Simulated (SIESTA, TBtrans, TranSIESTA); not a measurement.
# Transport through 2 layers of Al in Li(100), on the host's in-plane sites, part 3 of 3

Which level of theory is enough for the transmission of 2 layers of Al in Li(100), on the host's in-plane sites? The current runs along the third cell vector; the first and last atoms are layers of the leads.

SIESTA 5.4.2, TranSIESTA 5.4.2 and TBtrans 5.4.2; PBE, numerical atomic orbitals (DZP), PseudoDojo norm-conserving files converted to PSML; other levels are named step by step (the session's first sound run).

So far, transmission at the Fermi level: step 4 (transmission at zero bias, case PBE, DZP) 0.636; step 6 (case basis SZP) 0.645; step 8 (case periodic cell) 0.630.

## (9) The junction at zero bias, case energy shift 0.02 Ry

This step: PBE, numerical atomic orbitals (DZP), PseudoDojo norm-conserving files converted to PSML; open system by non-equilibrium Green functions (TranSIESTA 5.4.2).

Changed here: energy shift 0.02 Ry. The energy shift sets how far the orbitals reach: a smaller one gives longer tails, which matter for tunnelling. The electrode was run again at this level first.

DEV.fdf reads:

```
SystemLabel DEV
NumberOfAtoms 14
NumberOfSpecies 2
%block ChemicalSpeciesLabel
  1 3 Li
  2 13 Al
%endblock ChemicalSpeciesLabel
LatticeConstant 1.0 Ang
%block LatticeVectors
  3.440000 0.000000 0.000000
  0.000000 3.440000 0.000000
  0.000000 0.000000 23.426103
%endblock LatticeVectors
AtomicCoordinatesFormat Ang
%block AtomicCoordinatesAndAtomicSpecies
  0.000000 0.000000 0.860000 1
  1.720000 1.720000 2.580000 1
  0.000000 0.000000 4.300000 1
  1.720000 1.720000 6.020000 1
  0.000000 0.000000 7.740000 1
  1.720000 1.720000 9.460000 1
  0.000000 0.000000 11.016526 2
  1.720000 1.720000 12.409577 2
  0.000000 0.000000 13.966103 1
  1.720000 1.720000 15.686103 1
  0.000000 0.000000 17.406103 1
  1.720000 1.720000 19.126103 1
  0.000000 0.000000 20.846103 1
  1.720000 1.720000 22.566103 1
%endblock AtomicCoordinatesAndAtomicSpecies
XC.Functional GGA
XC.Authors PBE
PAO.BasisSize DZP
PAO.EnergyShift 0.02 Ry
PAO.SplitNorm 0.15
Mesh.Cutoff 300 Ry
ElectronicTemperature 300 K
Spin non-polarized
MaxSCFIterations 200
SCF.MustConverge true
SCF.DM.Tolerance 0.002
SCF.H.Tolerance 0.03 eV
TS.SCF.DM.Tolerance 0.0001
TS.SCF.H.Tolerance 2.205e-04 Ry
SCF.Mixer.Method Pulay
SCF.Mixer.Weight 0.05
SCF.Mixer.History 10
WriteMullikenPop 1
PAO.Polarization.NonPerturbative true
%block kgrid.MonkhorstPack
  8 0 0 0.0
  0 8 0 0.0
  0 0 2 0.0
%endblock kgrid.MonkhorstPack
%block TS.Elecs
  Left
  Right
%endblock TS.Elecs
%block TS.Elec.Left
  HS ELEC.TSHS
  DM-init bulk
  chemical-potential Left
  semi-inf-direction -A3
  electrode-position 1
  bulk true
  Eta 0.0001 eV
  Out-of-core true
  tbt.Out-of-core false
%endblock TS.Elec.Left
%block TS.Elec.Right
  HS ELEC.TSHS
  DM-init bulk
  chemical-potential Right
  semi-inf-direction +A3
  electrode-position end -1
  bulk true
  Eta 0.0001 eV
  Out-of-core true
  tbt.Out-of-core false
%endblock TS.Elec.Right
%block TS.ChemPots
  Left
  Right
%endblock TS.ChemPots
%block TS.ChemPot.Left
  mu V/2
  contour.eq
    begin
      C-Left
      T-Left
    end
%endblock TS.ChemPot.Left
%block TS.Contour.C-Left
  part circle
  from -70.0 eV + V/2 to -10 kT + V/2
  points 40
  method g-legendre
%endblock TS.Contour.C-Left
%block TS.Contour.T-Left
  part tail
  from prev to inf
  points 10
  method g-fermi
%endblock TS.Contour.T-Left
%block TS.ChemPot.Right
  mu -V/2
  contour.eq
    begin
      C-Right
      T-Right
    end
%endblock TS.ChemPot.Right
%block TS.Contour.C-Right
  part circle
  from -70.0 eV - V/2 to -10 kT - V/2
  points 40
  method g-legendre
%endblock TS.Contour.C-Right
%block TS.Contour.T-Right
  part tail
  from prev to inf
  points 10
  method g-fermi
%endblock TS.Contour.T-Right
TS.Elecs.Neglect.Principal true
TS.Contours.Eq.Pole 2.5 eV
%block TS.Contours.nEq
  neq
%endblock TS.Contours.nEq
%block TS.Contour.nEq.neq
  part line
  from -|V|/2 - 5 kT to |V|/2 + 5 kT
  delta 0.02 eV
  method mid-rule
%endblock TS.Contour.nEq.neq
Diag.ParallelOverK true
SaveElectrostaticPotential true
DM.UseSaveDM true
SolutionMethod transiesta
TS.Voltage 0 eV
TS.SCF.dQ.Converge false
TS.Contours.nEq.Eta 0.005 eV
```

Launch:

```sh
OMP_NUM_THREADS=1 mpirun -n 4 siesta DEV.fdf > short.scf0.out
```

The program printed:

```text
[...]
initatomlists: Number of atoms, orbitals, and projectors:     14    98   132
siesta: k-grid: Number of k-points = 77
ts: Voltage                                         =    0.0000 Volts
Attempting to read DM, EDM from TSDE file... Failed...
Attempting to read DM from file... Failed...
InitMesh: MESH = 36 x 36 x 250 = 324000
[...]
iscf     Eharris(eV)        E_KS(eV)     FreeEng(eV)     dDmax    Ef(eV) dHmax(eV)
[...]
ts-scf:   14    -2598.471239    -2598.580621    -2598.580621  0.000939 -5.392171  0.033226
[...]
ts-scf:   16    -2598.608153    -2598.608294    -2598.608294  0.000002 -5.392171  0.008519
ts-q:    17.309    11.301     0.695    11.301     0.695 -0.111E-02
ts-scf:   17    -2598.612330    -2598.610294    -2598.610294  0.000010 -5.392171  0.002812
[...]
SCF Convergence by DM+H criterion
max |DM_out - DM_in|         :     0.0000099231
max |H_out - H_in|      (eV) :     0.0028121259
     Q(TS) - Q(dev)          :    -0.0011065534
SCF cycle converged after 17 iterations
Total charge                  [Q]  :     41.99889
Excess charge                [dQ]  : -1.10655E-03
siesta:         Total =   -2473.954647
siesta:         Fermi =      -5.392171
Job completed
```

Elapsed: 34 s, on 4 MPI ranks of Arm Neoverse V2, shared host; peak memory 0.82 GiB.

The open region is not held to a fixed charge; it ends 0.0011 electron under neutrality, which is small.

## (10) T(E) at 0 V, case energy shift 0.02 Ry

This step: PBE, numerical atomic orbitals (DZP), PseudoDojo norm-conserving files converted to PSML; open system by non-equilibrium Green functions (TBtrans 5.4.2).

TBT.fdf reads:

```
TS.Voltage 0 eV
%block TBT.k
  14 0 0 0.0
  0 14 0 0.0
  0 0 1 0.0
%endblock TBT.k
%block TBT.Contour.line
  from -1.02 eV to 1.02 eV
  delta 0.04 eV
  method mid-rule
%endblock TBT.Contour.line
TBT.T.Bulk true
TBT.DOS.Gf true
TBT.T.Eig 0
TBT.Elecs.Eta 0.0001 eV
%include DEV.fdf
```

Launch:

```sh
OMP_NUM_THREADS=1 mpirun -n 4 tbtrans TBT.fdf > short.tbt0.out
```

The program printed:

```text
[set-up: chosen lines alone; mixer, timer, moment and ruler lines and repeats of a warning are left out throughout]
                           *  WELCOME TO TBtrans  *
reinit: Reading from file TBT.fdf
reinit: System Label: DEV
tbt: Number of transport k-points = 100
tbt: Electronic temperature (reference)             =  300.0000 K
tbt: No applied bias
tbt:           >> Electrodes <<
tbt: >> Left
tbt:   Chemical shift                               =    0.000000 eV
tbt:   Electronic temperature                       =  300.000000 K
[...]
tbt:   Chemical shift                               =    0.000000 eV
tbt:   Electronic temperature                       =  300.000000 K
tbt:   Electrode self-energy imaginary Eta          =  0.1000E-03 eV
ts:              >> TBtrans contour <<
 Left principal cell is perfect!
 Right principal cell is perfect!
Region (6): [A]-device
  [ 5 -- 10 ]
  [ 1 -- 4 ]
  [ 5 -- 9 ]
  [ 11 -- 14 ]
  [ 6 -- 10 ]
Region (2): [TRI] device region
tbt: [memory] sum of electrode and sparse: 1.730 MB
tbt: Estimated file size of DEV.TBT.nc: 1.971 MB
[...]
Currents (ensure entire Fermi function window):
Left -> Right, V [V] / I [A]:  0.00000     V /  0.00000     A
Left -> Right, V [V] / P [W]:  0.00000     V /  0.00000     W
```

Run time: 4.2 s. Hardware: 4 MPI ranks; peak memory 0.19 GiB.

One spin. Table of transmission by energy, zero at the Fermi level:

energy (eV), transmission and a bar from the least value:
```
   -1.000      0.630 ###################
   -0.920      0.645 ######################
   -0.880      0.647 ######################
   -0.800      0.633 ###################
   -0.720      0.655 ########################
   -0.640      0.667 ##########################
   -0.600      0.674 ###########################
   -0.520      0.687 ##############################
   -0.480      0.688 ##############################
   -0.440      0.682 #############################
   -0.360      0.663 #########################
   -0.320      0.658 ########################
   -0.240      0.658 ########################
   -0.160      0.674 ###########################
   -0.120      0.655 ########################
   -0.080      0.668 ##########################
   -0.040      0.632 ###################
    0.000      0.645 ######################
    0.040      0.648 ######################
    0.120      0.646 ######################
    0.160      0.648 ######################
    0.240      0.639 #####################
    0.320      0.640 #####################
    0.360      0.638 ####################
    0.440      0.639 #####################
    0.520      0.644 ######################
    0.600      0.622 #################
    0.640      0.601 #############
    0.720      0.589 ###########
    0.800      0.572 ########
    0.880      0.570 ########
    0.920      0.557 #####
    1.000      0.531
```

The conductance is 0.645 G0, 1.4 % over that of the case PBE, DZP. Per area that is a resistance of 0.00237 Ω µm², or 1.12 fΩ m² once the contact resistance of the lead's 1.225 channels (thermal mean) is taken off.

## (11) Self-consistent junction, 0 V

This step: PBE, numerical atomic orbitals (TZP), PseudoDojo norm-conserving files converted to PSML; open system by non-equilibrium Green functions (TranSIESTA 5.4.2).

Changed here: basis TZP, energy shift 0.002 Ry. A smaller basis is cheaper as a rule and a larger one more complete; the conductance shows what that is worth. The electrode was run again at this level first.

Changes to DEV.fdf since step 9:

```diff
@@ -32,4 +32,4 @@
 XC.Authors PBE
-PAO.BasisSize DZP
-PAO.EnergyShift 0.02 Ry
+PAO.BasisSize TZP
+PAO.EnergyShift 0.002 Ry
 PAO.SplitNorm 0.15
```

Launch:

```sh
OMP_NUM_THREADS=1 mpirun -n 4 siesta DEV.fdf > long.scf0.out
```

The program printed:

```text
[set-up: chosen lines alone; mixer, timer, moment and ruler lines and repeats of a warning are left out throughout]
                           *  WELCOME TO SIESTA  *
reinit: Reading from file DEV.fdf
reinit: System Label: DEV
Semicore shell(s) with  2 electrons included in the valence for Li
# WARNING: This information might be incomplete!
siesta: System type = bulk
initatomlists: Number of atoms, orbitals, and projectors:     14   118   132
redata: Spin configuration                          = none
redata: Mesh Cutoff                                 =   300.0000 Ry
redata: Max. number of SCF Iter                     =      200
Total number of electrons:    42.000000
siesta: k-grid: Number of k-points = 77
Electrode: Left has very few k-points in the semi-infinite direction, at least 20 is recommended.
ts: Voltage                                         =    0.0000 Volts
ts: Electronic temperature                          =  300.000000 K
ts: Solution method                                 =    BTD
ts:           >> Electrodes <<
ts: >> Left
ts:   Semi-infinite direction for electrode         = negative wrt. E3
ts:   Chemical shift                                =    0.000000 eV
ts:   Electronic temperature                        =  300.000000 K
ts:   Bulk H, S in electrode region                 =    T
ts: >> Right
ts:   Semi-infinite direction for electrode         = positive wrt. E3
ts:   Chemical shift                                =    0.000000 eV
ts:   Electronic temperature                        =  300.000000 K
ts:   Bulk H, S in electrode region                 =    T
ts:            >> Residual contour <<
ts:    Number of poles                              =   16
ts:          >> Equilibrium contour <<
 Left principal cell is extending out with 692 elements:
    Atom 4 connects with atom 1
    Orbital 27 connects with orbital 6
    Hamiltonian value: |H(27,2946)|@R=2 =  0.133     eV
    Overlap          :  S(27,2946)|@R=2 = -0.617E-02
 Right principal cell is extending out with 692 elements:
    Atom 1 connects with atom 4
    Orbital 6 connects with orbital 27
    Hamiltonian value: |H(6,5319)|@R=-2 =  0.133     eV
    Overlap          :  S(6,5319)|@R=-2 = -0.617E-02
Attempting to read DM, EDM from TSDE file... Failed...
Attempting to read DM from file... Failed...
transiesta: Initialization run using siesta
InitMesh: MESH = 36 x 36 x 250 = 324000
InitMesh: Mesh cutoff (required, used) =   300.000   302.684 Ry
[...]
iscf     Eharris(eV)        E_KS(eV)     FreeEng(eV)     dDmax    Ef(eV) dHmax(eV)
   scf:    1    -2432.242999    -2475.599984    -2475.611450  1.620090 -7.057652 16.402258
   scf:    2    -2462.761333    -2474.146756    -2474.153969  0.141035 -7.347871 21.933016
   scf:    3    -2478.201526    -2477.748710    -2477.763157  0.065469 -7.118352  2.139993
   scf:    4    -2477.853011    -2477.898476    -2477.911084  0.035272 -7.083562  1.073201
   scf:    5    -2474.926262    -2477.009591    -2477.021701  0.074835 -7.118087  9.770964
[... further lines left out ...]
ts-scf:  198    -1069.004195     -957.071294     -957.071294973.453399 -7.129220 82.772368
ts-q:    23.524    11.228     2.299    11.228     3.490  0.105E+02
ts-scf:  199     -922.171444     -935.435297     -935.435297********** -7.129220113.176705
ts-q:    21.898    11.228     2.679    11.228     3.528  0.933E+01
ts-scf:  200     -788.603482     -940.895622     -940.895622********** -7.129220 63.306030
SCF_NOT_CONV: SCF did not converge in maximum number of steps (required).
[...]
Stopping Program from Node:    0
```

Wall time 12 min (4 MPI ranks); peak memory 1.2 GiB.

No converged result was reached; the numbers in the log don't describe the system.

The cycle did not settle within its cap; gentler mixing or a higher electronic temperature are the usual first tries.

## (12) The ladder of levels

This step: transmission of one junction over levels of basis, functional and code, with cost (SIESTA post-processed).

The levels are set side by side. They share one geometry, unless a row names other leads, so they differ by the settings that each row names.

Times from shared hosts. Ladder, by row:

| level | program | T at E_F, sum over listed spins | conductance (G0) | r.m.s. of T(E) from the first row | core-minutes, all zero-bias steps |
| --- | --- | --- | --- | --- | --- |
| PBE, DZP | TBtrans | 0.6362 | 0.6363 | 0 | 4.22 |
| basis SZP | TBtrans | 0.6445 | 0.6435 | 0.007721 | 2.83 |
| periodic cell | TBtrans | 0.63 | 0.641 | 0.008808 | 2.1 |
| energy shift 0.02 Ry | TBtrans | 0.6454 | 0.6452 | 0.009982 | 2.74 |

1e-10 stands for smaller values and for energies where a level's lead has no channel. The transmission by energy, zero at the Fermi level:

| energy (eV) | PBE, DZP | basis SZP | periodic cell | energy shift 0.02 Ry |
| --- | --- | --- | --- | --- |
| -1.000 | 0.632 | 0.629 | 0.624 | 0.630 |
| -0.920 | 0.645 | 0.642 | 0.637 | 0.645 |
| -0.880 | 0.646 | 0.645 | 0.639 | 0.647 |
| -0.800 | 0.631 | 0.632 | 0.627 | 0.633 |
| -0.680 | 0.659 | 0.660 | 0.649 | 0.660 |
| -0.600 | 0.672 | 0.673 | 0.661 | 0.674 |
| -0.520 | 0.683 | 0.684 | 0.675 | 0.687 |
| -0.400 | 0.664 | 0.669 | 0.661 | 0.672 |
| -0.280 | 0.653 | 0.655 | 0.648 | 0.658 |
| -0.200 | 0.652 | 0.654 | 0.649 | 0.656 |
| -0.160 | 0.672 | 0.675 | 0.689 | 0.674 |
| -0.120 | 0.661 | 0.663 | 0.660 | 0.655 |
| 0.000 | 0.636 | 0.645 | 0.630 | 0.645 |
| 0.040 | 0.639 | 0.645 | 0.637 | 0.648 |
| 0.120 | 0.636 | 0.641 | 0.637 | 0.646 |
| 0.200 | 0.625 | 0.637 | 0.619 | 0.640 |
| 0.280 | 0.629 | 0.638 | 0.628 | 0.630 |
| 0.400 | 0.617 | 0.629 | 0.618 | 0.634 |
| 0.480 | 0.638 | 0.638 | 0.633 | 0.644 |
| 0.520 | 0.632 | 0.636 | 0.631 | 0.644 |
| 0.600 | 0.606 | 0.612 | 0.607 | 0.622 |
| 0.680 | 0.586 | 0.589 | 0.588 | 0.593 |
| 0.800 | 0.572 | 0.575 | 0.574 | 0.572 |
| 0.920 | 0.548 | 0.548 | 0.555 | 0.557 |
| 1.000 | 0.522 | 0.524 | 0.531 | 0.531 |

## (13) The junction at zero bias: shift = 0.1

This step: PBE, numerical atomic orbitals (DZP), PseudoDojo norm-conserving files converted to PSML; open system by non-equilibrium Green functions (TranSIESTA 5.4.2).

Changed here: energy shift 0.1 Ry. The electrode was run again at this level first.

Changes to DEV.fdf since step 11:

```diff
@@ -32,4 +32,4 @@
 XC.Authors PBE
-PAO.BasisSize TZP
-PAO.EnergyShift 0.002 Ry
+PAO.BasisSize DZP
+PAO.EnergyShift 0.1 Ry
 PAO.SplitNorm 0.15
@@ -38,3 +38,3 @@
 Spin non-polarized
-MaxSCFIterations 200
+MaxSCFIterations 50
 SCF.MustConverge true
```

Launch:

```sh
OMP_NUM_THREADS=1 mpirun -n 4 siesta DEV.fdf > dzp.v0.scf0.out
```

The program printed:

```text
[...]
initatomlists: Number of atoms, orbitals, and projectors:     14    98   132
siesta: k-grid: Number of k-points = 77
ts: Voltage                                         =    0.0000 Volts
Attempting to read DM, EDM from TSDE file... Failed...
Attempting to read DM from file... Failed...
InitMesh: MESH = 36 x 36 x 250 = 324000
[...]
iscf     Eharris(eV)        E_KS(eV)     FreeEng(eV)     dDmax    Ef(eV) dHmax(eV)
[...]
ts-scf:    9    -2604.186728    -2604.220223    -2604.220223  0.000758 -3.471456  0.277307
[...]
ts-scf:   11    -2604.216495    -2604.206207    -2604.206207  0.000252 -3.471456  0.003156
ts-q:    17.427    11.457     0.560    11.457     0.560  0.513E-02
ts-scf:   12    -2604.206879    -2604.206533    -2604.206533  0.000007 -3.471456  0.000297
[...]
SCF Convergence by DM+H criterion
max |DM_out - DM_in|         :     0.0000068711
max |H_out - H_in|      (eV) :     0.0002965206
     Q(TS) - Q(dev)          :     0.0051345521
SCF cycle converged after 12 iterations
Total charge                  [Q]  :     42.00513
Excess charge                [dQ]  :  5.13455E-03
siesta:         Total =   -2453.123693
siesta:         Fermi =      -3.471456
Job completed
```

It took 17 s on 4 MPI ranks; peak memory 0.7 GiB.

The open region is not held to a fixed charge; it ends 0.0051 electron over neutrality, which is small.

## (14) Transmission at zero bias: shift = 0.1

This step: PBE, numerical atomic orbitals (DZP), PseudoDojo norm-conserving files converted to PSML; open system by non-equilibrium Green functions (TBtrans 5.4.2).

TBT.fdf is that of step 10.

Launch:

```sh
OMP_NUM_THREADS=1 mpirun -n 4 tbtrans TBT.fdf > dzp.v0.tbt0.out
```

The program printed:

```text
[set-up: chosen lines alone; mixer, timer, moment and ruler lines and repeats of a warning are left out throughout]
                           *  WELCOME TO TBtrans  *
reinit: Reading from file TBT.fdf
reinit: System Label: DEV
tbt: Number of transport k-points = 100
tbt: Electronic temperature (reference)             =  300.0000 K
tbt: No applied bias
tbt:           >> Electrodes <<
tbt: >> Left
tbt:   Chemical shift                               =    0.000000 eV
tbt:   Electronic temperature                       =  300.000000 K
[...]
tbt:   Electronic temperature                       =  300.000000 K
tbt:   Electrode self-energy imaginary Eta          =  0.1000E-03 eV
ts:              >> TBtrans contour <<
 Left principal cell is perfect!
 Right principal cell is perfect!
Region (6): [A]-device
  [ 5 -- 10 ]
  [ 1 -- 4 ]
  [ 5 -- 8 ]
  [ 11 -- 14 ]
  [ 7 -- 10 ]
Region (2): [TRI] device region
tbt: [memory] sum of electrode and sparse: 979.922 kB
tbt: Estimated file size of DEV.TBT.nc: 1.971 MB
[...]
Currents (ensure entire Fermi function window):
Left -> Right, V [V] / I [A]:  0.00000     V /  0.00000     A
Left -> Right, V [V] / P [W]:  0.00000     V /  0.00000     W
```

It took 3.9 s on 4 MPI ranks; peak memory 0.2 GiB.

One spin. Table of transmission by energy, zero at the Fermi level:

| energy (eV) | transmission |
| --- | --- |
| -1.000 | 0.615 |
| -0.920 | 0.632 |
| -0.800 | 0.619 |
| -0.720 | 0.634 |
| -0.600 | 0.654 |
| -0.520 | 0.662 |
| -0.440 | 0.647 |
| -0.320 | 0.634 |
| -0.240 | 0.637 |
| -0.160 | 0.647 |
| -0.120 | 0.649 |
| -0.040 | 0.612 |
| 0.000 | 0.628 |
| 0.040 | 0.631 |
| 0.120 | 0.633 |
| 0.160 | 0.632 |
| 0.240 | 0.600 |
| 0.320 | 0.618 |
| 0.360 | 0.625 |
| 0.440 | 0.615 |
| 0.520 | 0.624 |
| 0.600 | 0.608 |
| 0.720 | 0.582 |
| 0.800 | 0.554 |
| 0.920 | 0.553 |
| 1.000 | 0.533 |

The conductance is 0.627 G0, 1.5 % under that of the case PBE, DZP. Per area that is a resistance of 0.00244 Ω µm², or 1.19 fΩ m² once the contact resistance of the lead's 1.229 channels (thermal mean) is taken off.

## (15) Summary of results

```yaml
conductance_pbe_dzp: 0.636 G₀
conductance_basis_szp: 0.643 G₀
conductance_periodic_cell: 0.641 G₀
conductance_energy_shift_0p02_ry: 0.645 G₀
conductance_energy_shift_0p1_ry_no_harm_here: 0.627 G₀
```

**Reading.** The conductance is 0.636 G0 by PBE, DZP and spans 0.636 (PBE, DZP) to 0.645 G0 (energy shift 0.02 Ry) over the 4 levels of the ladder counted here; side tests aren't counted. So the choice hardly matters here. In the case PBE, DZP the junction passes 52 % of what the lead's channels allow. Among rungs that give a conductance the cost spans 2.1 to 4.2 core-minutes on shared hosts, where costs within about 30 % count as alike and the number of cycles enters too; among the ladder's rungs the cheapest within 10 % of the conductance by PBE, DZP is periodic cell, a match at the Fermi level that need not hold over the whole curve. The geometry stands as built, unrelaxed. The transverse mesh and the energy step were not refined, so the conductance is not shown to be converged. TranSIESTA warns that the electrodes have fewer than the 20 k-points along the current that it recommends. The film keeps the host's in-plane lattice and layer stacking, a strained phase that need not be stable. On a (100) face fcc and bcc stackings are joined by the ratio c/a, 1 for bcc and 1.41 for fcc; the thickest film has 0.81. Of the session's 18 records, 5 are not shown: repeated electrode runs and relaxations, cycles of the same form as earlier ones, some side tests of settings, or summaries that rest on unsound runs.

[Logs are printed without paths, hosts, clocks, repeated set-up lines and the standing remarks that a program may print on its own settings, such as how far it seeks lower states.]

[Hosts, paths, dates, database ids (printed as entryN), source tags and the programs' standing remarks are cut or masked in the printed files.]

[The hand estimate by Mott's formula is printed only where it lies within 25 % of the full integral.]
